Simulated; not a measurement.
Consider Zn5CdTe6 (zincblende [001] superlattice).

The cell holds 12 atoms: 1 Cd, 6 Te and 5 Zn. Cell: a = 4.334 Å, b = 4.335 Å, c = 18.452 Å, α = 90.0°, β = 90.0°, γ = 90.0°. It derives from CdTe. Regions: CdTe, 2 atoms (1 Cd and 1 Te); ZnTe, 10 atoms (5 Zn and 5 Te). The structure's axis is c.

```xyz
12
Lattice="4.3342 0.0000 0.0000 0.0000 4.3352 0.0000 0.0000 0.0000 18.4524" Properties=species:S:1:pos:R:3 pbc="T T T"
Cd    0.0000    0.0000    0.8981
Te    2.1671    0.0000    2.6445
Zn    2.1671    2.1676    4.1325
Te    0.0000    2.1676    5.6320
Zn    0.0000    0.0000    7.1303
Te    2.1671    0.0000    8.6284
Zn    2.1671    2.1676   10.1259
Te    0.0000    2.1676   11.6237
Zn    0.0000    0.0000   13.1210
Te    2.1671    0.0000   14.6189
Zn    2.1671    2.1676   16.1174
Te    0.0000    2.1676   17.6052
```

The structure was relaxed with PBEsol. The runs that relaxed it are not among those shown. Spin-orbit coupling is left out unless a run names it.

Gaps computed with an electronic-structure code without a self-energy: PBEsol 1.07 eV, PBEsol+SOC 0.80 eV and HSE06 2.17 eV.

Question: Estimate the G0W0@PBEsol gap with 4×4×2 mesh, 1446 empty bands, screening to 150 eV, PAW set soft_1 files.

About 2.02 eV: on its mesh the run moves the gap from 1.06 eV by +0.96 eV. Among the scalar-relativistic levels given, HSE06 is nearest (+0.15 eV). Spin-orbit coupling is not in that value; its −0.27 eV at the PBEsol level would bring it to about 1.75 eV. Bands and cutoff are finite, so the gap is not at the basis limit. The miss can reach some tenths of an eV and take either sign; the mesh is an error of its own. The many-body steps are scalar-relativistic: spin-orbit coupling is not in them.

Measured cost of this study's runs, whether or not they are used above (Zn5CdTe6, 12 atoms, cutoff 420 eV), all on 1 × NVIDIA H100 80GB HBM3 (shared by up to 6 runs) with 2 threads of AMD EPYC 7R13 (Zen 3), shared host:

| run | level | k-mesh | empty bands | screening cutoff | frequencies | wall time |
| --- | --- | --- | --- | --- | --- | --- |
| SCF and bands | PBEsol | 6×6×2 | – | – | – | 26 s |
| G0W0 | PBEsol | 4×4×2 | 1446 | 150 eV | contour deformation | 7.5 min |
| SCF and bands | HSE06 | 4×4×2 | – | – | – | 2.6 min |
| SCF and bands | PBEsol, spin-orbit | 6×6×2 | – | – | – | 27 s |

[Paths, hosts, dates, memory and timing lines, banners, echoed tables and standing remarks are left out of the program output.]

[Logs are printed without paths, hosts, clocks, repeated set-up lines and the standing remarks that a program may print on its own settings, such as how far it seeks lower states.]

[Runs of the session that timed out or met a known fault of the program may be left out.]

[Cells called generated may have been cut or substituted from an entry of the Crystallography Open Database or the Materials Project.]

[Hosts, paths, dates, database ids (printed as entryN), source tags and the programs' standing remarks are cut or masked in the printed files.]
